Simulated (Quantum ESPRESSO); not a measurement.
# Carriers in Ca2SeO (invented, started as CuAu-ordered zincblende), part 3 of 6

Aim: where do the bands of Ca2SeO (invented, started as CuAu-ordered zincblende) have their extrema, how heavy are electrons and holes, and what Seebeck coefficient follows?

Quantum ESPRESSO 7.5; DFT PBEsol, scalar-relativistic, plane waves, GBRV ultrasoft pseudopotentials.

So far, gap on the ground-state mesh (eV): step 2 (a first look on a coarse mesh) 2.18; step 3 (relaxation) 1.83. The relaxed cell has a = 4.569, c = 3.948 Å (conventional setting).

## (4) Ground state

The self-consistent density of the unstrained cell, on which its band runs build.

scf.in reads:

```
 &control
    calculation='scf',
    prefix='x',
    outdir='./tmp',
    pseudo_dir='./pseudo',
    tprnfor=.true.,
    tstress=.true.,
 /
 &system
    ibrav=0,
    nat=4,
    ntyp=3,
    ecutwfc=45.0,
    ecutrho=270.0,
    occupations='fixed',
    nbnd=18,
 /
 &electrons
    conv_thr=1.0d-12,
    mixing_beta=0.7,
    electron_maxstep=100,
 /
ATOMIC_SPECIES
 O      15.9990  O.upf
 Se     78.9710  Se.upf
 Ca     40.0780  Ca.upf
CELL_PARAMETERS angstrom
     4.569271636    0.000000000    0.000000000
     0.000000000    4.569271636    0.000000000
     0.000000000    0.000000000    3.947503825
ATOMIC_POSITIONS crystal
 O      0.000000000   0.000000000   0.000000000
 Se     0.500000000   0.500000000   0.500000000
 Ca     0.000000000   0.500000000   0.000000000
 Ca     0.500000000   0.000000000   1.000000000
K_POINTS automatic
 6 6 4 0 0 0
```

Launch:

```bash
OMP_NUM_THREADS=1 mpirun -n 4 pw.x -nk 4 -in scf.in > scf.out
```

The program printed:

```text
[banner, memory and clock lines left out]
Program PWSCF v.7.5

     Message from routine setup:
     using ibrav=0 with symmetry is DISCOURAGED, use correct ibrav instead

     G-vector sticks info

     bravais-lattice index     =            0
     lattice parameter (alat)  =       8.6347  a.u.
     unit-cell volume          =     556.1771 (a.u.)^3
     number of atoms/cell      =            4
     number of atomic types    =            3
     number of electrons       =        32.00
     number of Kohn-Sham states=           18
     kinetic-energy cutoff     =      45.0000  Ry
     charge density cutoff     =     270.0000  Ry
     scf convergence threshold =      1.0E-12
     mixing beta               =       0.7000
     number of iterations used =            8  plain     mixing
     Exchange-correlation= SLA  PW   PSX  PSC
                           (   1   4  10   8   0   0   0)

     celldm(1)=   8.634672  celldm(2)=   0.000000  celldm(3)=   0.000000
     celldm(4)=   0.000000  celldm(5)=   0.000000  celldm(6)=   0.000000

     crystal axes: (cart. coord. in units of alat)
               a(1) = (   1.000000   0.000000   0.000000 )
               a(2) = (   0.000000   1.000000   0.000000 )
               a(3) = (   0.000000   0.000000   0.863924 )

     reciprocal axes: (cart. coord. in units 2 pi/alat)
               b(1) = (  1.000000  0.000000  0.000000 )
               b(2) = (  0.000000  1.000000  0.000000 )
               b(3) = (  0.000000  0.000000  1.157509 )

     PseudoPot. # 1 for O  read from file:
     ./pseudo/O.upf
     Pseudo is Ultrasoft + core correction, Zval =  6.0
     Using radial grid of  737 points,  5 beta functions with:
                l(1) =   0
                l(2) =   0
                l(3) =   1
                l(4) =   1
                l(5) =   2
     Q(r) pseudized with  8 coefficients,  rinner =    0.900   0.900   0.900
                                                       0.900   0.900

     PseudoPot. # 2 for Se read from file:
     ./pseudo/Se.upf
     Pseudo is Ultrasoft + core correction, Zval =  6.0
     Using radial grid of  877 points,  6 beta functions with:
                l(1) =   0
                l(2) =   0
                l(3) =   1
                l(4) =   1
                l(5) =   2
                l(6) =   2
     Q(r) pseudized with  8 coefficients,  rinner =    1.300   1.300   1.300
                                                       1.300   1.300

     PseudoPot. # 3 for Ca read from file:
     ./pseudo/Ca.upf
     Pseudo is Ultrasoft + core correction, Zval = 10.0
     Using radial grid of  845 points,  6 beta functions with:
                l(1) =   0
                l(2) =   0
                l(3) =   1
                l(4) =   1
                l(5) =   2
                l(6) =   2
     Q(r) pseudized with  8 coefficients,  rinner =    1.500   1.500   1.500
                                                       1.500   1.500

     atomic species   valence    mass     pseudopotential
     O                 6.00    15.99900     O ( 1.00)
     Se                6.00    78.97100     Se( 1.00)
     Ca               10.00    40.07800     Ca( 1.00)

     16 Sym. Ops., with inversion, found

   Cartesian axes

     site n.     atom                  positions (alat units)
         1        O      tau(   1) = (   0.0000000   0.0000000   0.0000000  )
         2        Se     tau(   2) = (   0.5000000   0.5000000   0.4319620  )
         3        Ca     tau(   3) = (   0.0000000   0.5000000   0.0000000  )
         4        Ca     tau(   4) = (   0.5000000   0.0000000   0.8639241  )

     number of k points=    30
                       cart. coord. in units 2pi/alat
        k(    1) = (   0.0000000   0.0000000   0.0000000), wk =   0.0138889
        k(    2) = (   0.0000000   0.0000000   0.2893773), wk =   0.0277778
        k(    3) = (   0.0000000   0.0000000  -0.5787546), wk =   0.0138889
        k(    4) = (   0.0000000   0.1666667   0.0000000), wk =   0.0555556
        k(    5) = (   0.0000000   0.1666667   0.2893773), wk =   0.1111111
        k(    6) = (   0.0000000   0.1666667  -0.5787546), wk =   0.0555556
        k(    7) = (   0.0000000   0.3333333   0.0000000), wk =   0.0555556
        k(    8) = (   0.0000000   0.3333333   0.2893773), wk =   0.1111111
        k(    9) = (   0.0000000   0.3333333  -0.5787546), wk =   0.0555556
        k(   10) = (   0.0000000  -0.5000000   0.0000000), wk =   0.0277778
        k(   11) = (   0.0000000  -0.5000000   0.2893773), wk =   0.0555556
        k(   12) = (   0.0000000  -0.5000000  -0.5787546), wk =   0.0277778
        k(   13) = (   0.1666667   0.1666667   0.0000000), wk =   0.0555556
        k(   14) = (   0.1666667   0.1666667   0.2893773), wk =   0.1111111
        k(   15) = (   0.1666667   0.1666667  -0.5787546), wk =   0.0555556
        k(   16) = (   0.1666667   0.3333333   0.0000000), wk =   0.1111111
[...]
k(   23) = (   0.3333333   0.3333333   0.2893773), wk =   0.1111111
        k(   24) = (   0.3333333   0.3333333  -0.5787546), wk =   0.0555556
        k(   25) = (   0.3333333  -0.5000000   0.0000000), wk =   0.0555556
        k(   26) = (   0.3333333  -0.5000000   0.2893773), wk =   0.1111111
        k(   27) = (   0.3333333  -0.5000000  -0.5787546), wk =   0.0555556
        k(   28) = (  -0.5000000  -0.5000000   0.0000000), wk =   0.0138889
        k(   29) = (  -0.5000000  -0.5000000   0.2893773), wk =   0.0277778
        k(   30) = (  -0.5000000  -0.5000000  -0.5787546), wk =   0.0138889

     Dense  grid:    41667 G-vectors     FFT dimensions: (  45,  45,  40)

     Smooth grid:    22707 G-vectors     FFT dimensions: (  40,  40,  32)

     Check: negative core charge=   -0.000002

     Initial potential from superposition of free atoms

     starting charge      31.9896, renormalised to      32.0000
     Starting wfcs are   28 randomized atomic wfcs

     per-process dynamical memory:    60.0 Mb

     Self-consistent Calculation

     iteration #  1     ecut=    45.00 Ry     beta= 0.70
     Davidson diagonalization with overlap
     ethr =  1.00E-02,  avg # of iterations =  2.0

     total energy              =    -225.32580130 Ry
     estimated scf accuracy    <       0.80573344 Ry

     iteration #  2     ecut=    45.00 Ry     beta= 0.70
     Davidson diagonalization with overlap
     ethr =  2.52E-03,  avg # of iterations =  5.0

     total energy              =    -224.83809749 Ry
     estimated scf accuracy    <       4.70100116 Ry

     iteration #  3     ecut=    45.00 Ry     beta= 0.70
     Davidson diagonalization with overlap
     ethr =  2.52E-03,  avg # of iterations =  3.9

[...]
total energy              =    -225.74688844 Ry
     estimated scf accuracy    <       0.00008224 Ry

     iteration #  8     ecut=    45.00 Ry     beta= 0.70
     Davidson diagonalization with overlap
     ethr =  2.57E-07,  avg # of iterations =  3.9

     total energy              =    -225.74691165 Ry
     estimated scf accuracy    <       0.00000077 Ry

     iteration #  9     ecut=    45.00 Ry     beta= 0.70
     Davidson diagonalization with overlap
     ethr =  2.41E-09,  avg # of iterations =  9.2

     total energy              =    -225.74691502 Ry
     estimated scf accuracy    <       0.00000083 Ry

     iteration # 10     ecut=    45.00 Ry     beta= 0.70
     Davidson diagonalization with overlap
     ethr =  2.41E-09,  avg # of iterations =  2.1

     total energy              =    -225.74691504 Ry
     estimated scf accuracy    <       0.00000010 Ry

     iteration # 11     ecut=    45.00 Ry     beta= 0.70
     Davidson diagonalization with overlap
     ethr =  3.01E-10,  avg # of iterations =  4.1

     total energy              =    -225.74691509 Ry
     estimated scf accuracy    <       0.00000003 Ry

     iteration # 12     ecut=    45.00 Ry     beta= 0.70
     Davidson diagonalization with overlap
     ethr =  8.07E-11,  avg # of iterations =  2.7

     total energy              =    -225.74691509 Ry
     estimated scf accuracy    <          4.2E-09 Ry

     iteration # 13     ecut=    45.00 Ry     beta= 0.70
     Davidson diagonalization with overlap
     ethr =  1.32E-11,  avg # of iterations =  3.7

     total energy              =    -225.74691509 Ry
     estimated scf accuracy    <          3.5E-12 Ry

     iteration # 14     ecut=    45.00 Ry     beta= 0.70
     Davidson diagonalization with overlap
     ethr =  1.00E-13,  avg # of iterations =  7.1

     total energy              =    -225.74691509 Ry
     estimated scf accuracy    <          2.3E-11 Ry

     iteration # 15     ecut=    45.00 Ry     beta= 0.70
     Davidson diagonalization with overlap
     ethr =  1.00E-13,  avg # of iterations =  2.0

     End of self-consistent calculation

          k = 0.0000 0.0000 0.0000 (  2771 PWs)   bands (ev):

   -32.6417 -32.5293 -14.0132 -14.0132 -13.7907 -13.6720 -13.4891 -13.4891
    -9.0511  -5.5488   4.8373   4.8373   5.4087   6.0667   6.0667   6.2705
     8.0994   9.3598

          k = 0.0000 0.0000 0.2894 (  2812 PWs)   bands (ev):

   -32.6390 -32.5272 -14.0050 -14.0050 -13.8525 -13.7061 -13.4862 -13.4862
    -9.0309  -5.3025   3.7010   4.7275   4.7275   5.6361   5.8287   5.8287
     9.5296   9.6926

          k = 0.0000 0.0000-0.5788 (  2816 PWs)   bands (ev):

   -32.6362 -32.5251 -13.9967 -13.9967 -13.9129 -13.7400 -13.4832 -13.4832
    -9.0110  -5.0279   2.5622   4.5863   4.5863   5.3014   5.6834   5.6834
     9.7195  11.8976

          k = 0.0000 0.1667 0.0000 (  2833 PWs)   bands (ev):

   -32.6339 -32.5366 -14.0100 -13.9896 -13.7820 -13.6792 -13.5678 -13.5143
    -8.9101  -5.4959   4.4952   4.8771   5.3572   5.5149   5.8940   6.1088
     8.3373   9.7480

          k = 0.0000 0.1667 0.2894 (  2827 PWs)   bands (ev):

   -32.6312 -32.5344 -14.0006 -13.9815 -13.8413 -13.7144 -13.5634 -13.5112
    -8.8914  -5.2815   3.7368   4.4294   4.7708   5.3554   5.7220   5.8746
     9.7711   9.9013

          k = 0.0000 0.1667-0.5788 (  2848 PWs)   bands (ev):

   -32.6286 -32.5323 -13.9909 -13.9735 -13.8993 -13.7494 -13.5593 -13.5081
    -8.8729  -5.0458   2.6883   4.3027   4.6330   5.3511   5.5989   5.6204
     9.9199  11.5594

          k = 0.0000 0.3333 0.0000 (  2824 PWs)   bands (ev):

   -32.6129 -32.5566 -13.9862 -13.9326 -13.7588 -13.7335 -13.6993 -13.5744
    -8.6301  -5.3877   3.9265   4.6733   4.9947   5.2532   5.5603   5.8421
     8.8698  10.0545

          k = 0.0000 0.3333 0.2894 (  2842 PWs)   bands (ev):

   -32.6103 -32.5544 -13.9746 -13.9250 -13.8122 -13.7380 -13.7261 -13.5710
    -8.6145  -5.2398   3.7916   4.0146   4.7819   4.8769   5.5103   5.8495
    10.1536  10.3247

          k = 0.0000 0.3333-0.5788 (  2862 PWs)   bands (ev):

[...]
10.3700  10.9870

          k = 0.0000-0.5000 0.0000 (  2838 PWs)   bands (ev):

[...]
9.2041  10.3953

          k = 0.0000-0.5000 0.2894 (  2826 PWs)   bands (ev):

[...]
10.2870  10.7845

          k = 0.0000-0.5000-0.5788 (  2864 PWs)   bands (ev):

[...]
10.6481  10.7335

          k = 0.1667 0.1667 0.0000 (  2829 PWs)   bands (ev):

[...]
8.5627   9.9378

          k = 0.1667 0.1667 0.2894 (  2830 PWs)   bands (ev):

[...]
k = 0.1667 0.1667-0.5788 (  2846 PWs)   bands (ev):

[...]
k = 0.1667 0.3333 0.0000 (  2826 PWs)   bands (ev):

[...]
k = 0.1667 0.3333 0.2894 (  2837 PWs)   bands (ev):

[...]
k = 0.1667 0.3333-0.5788 (  2830 PWs)   bands (ev):

[...]
k = 0.1667-0.5000 0.0000 (  2808 PWs)   bands (ev):

[...]
k = 0.1667-0.5000 0.2894 (  2844 PWs)   bands (ev):

[...]
k = 0.1667-0.5000-0.5788 (  2852 PWs)   bands (ev):

[...]
k = 0.3333 0.3333 0.0000 (  2837 PWs)   bands (ev):

[...]
k = 0.3333 0.3333 0.2894 (  2846 PWs)   bands (ev):

[...]
10.1855  10.8951

          k = 0.3333 0.3333-0.5788 (  2826 PWs)   bands (ev):

[...]
10.0218  10.3932

          k = 0.3333-0.5000 0.0000 (  2826 PWs)   bands (ev):

[...]
10.1343  10.5978

          k = 0.3333-0.5000 0.2894 (  2840 PWs)   bands (ev):

[...]
10.4033  10.5731

          k = 0.3333-0.5000-0.5788 (  2840 PWs)   bands (ev):

   -32.5787 -32.5785 -14.2117 -14.1412 -13.8124 -13.8094 -13.6588 -13.3301
    -8.1227  -5.1581   3.5425   4.2273   4.2763   4.4105   4.7420   5.2543
     9.9448  10.0485

          k =-0.5000-0.5000 0.0000 (  2860 PWs)   bands (ev):

   -32.5830 -32.5830 -14.3050 -14.2304 -13.7247 -13.7247 -13.6290 -13.2887
    -8.0293  -5.1134   3.1900   3.1900   4.7474   4.7474   4.8098   5.5038
    10.6011  10.6011

          k =-0.5000-0.5000 0.2894 (  2840 PWs)   bands (ev):

   -32.5806 -32.5806 -14.2975 -14.2053 -13.7669 -13.7669 -13.6261 -13.2866
    -8.0177  -5.1449   3.5934   3.5934   4.2538   4.7560   4.7560   5.0271
    10.4465  10.4465

          k =-0.5000-0.5000-0.5788 (  2856 PWs)   bands (ev):

   -32.5782 -32.5782 -14.2900 -14.1799 -13.8085 -13.8085 -13.6233 -13.2845
    -8.0060  -5.1777   3.8098   4.1025   4.1025   4.6316   4.7293   4.7293
     9.7942   9.7942

     highest occupied, lowest unoccupied level (ev):     6.2705    8.0994

!    total energy              =    -225.74691509 Ry
     estimated scf accuracy    <          4.3E-13 Ry

     The total energy is the sum of the following terms:
     one-electron contribution =     -74.63894847 Ry
     hartree contribution      =      49.02334363 Ry
     xc contribution           =     -60.43167698 Ry
     ewald contribution        =    -139.69963327 Ry

     convergence has been achieved in  15 iterations

     Forces acting on atoms (cartesian axes, Ry/au):

     atom    1 type  1   force =     0.00000000    0.00000000    0.00000000
     atom    2 type  2   force =     0.00000000    0.00000000    0.00000000
     atom    3 type  3   force =     0.00000000    0.00000000    0.00000000
     atom    4 type  3   force =     0.00000000    0.00000000    0.00000000

     Total force =     0.000000     Total SCF correction =     0.000000

     Computing stress (Cartesian axis) and pressure

          total   stress  (Ry/bohr**3)                   (kbar)     P=       -0.07
  -0.00000004   0.00000000   0.00000000           -0.01        0.00        0.00
   0.00000000  -0.00000004   0.00000000            0.00       -0.01        0.00
   0.00000000   0.00000000  -0.00000140            0.00        0.00       -0.21

     XML data file, charge density, pseudopotentials, collected wavefunctions
```

Wall time 16 s (4 MPI ranks of Arm Neoverse V1, shared host); peak memory 0.11 GiB.

At this level the gap is 1.83 eV on the k-mesh of the self-consistent run, which can miss the band edges.

[end of part 3 of 6]

[Launcher and loader lines and one remark on files are left out of these logs.]

[Logs are printed without paths, hosts, clocks, repeated set-up lines and the standing remarks that a program may print on its own settings, such as how far it seeks lower states.]

[Hosts, paths, dates, database ids (printed as entryN), source tags and the programs' standing remarks are cut or masked in the printed files.]
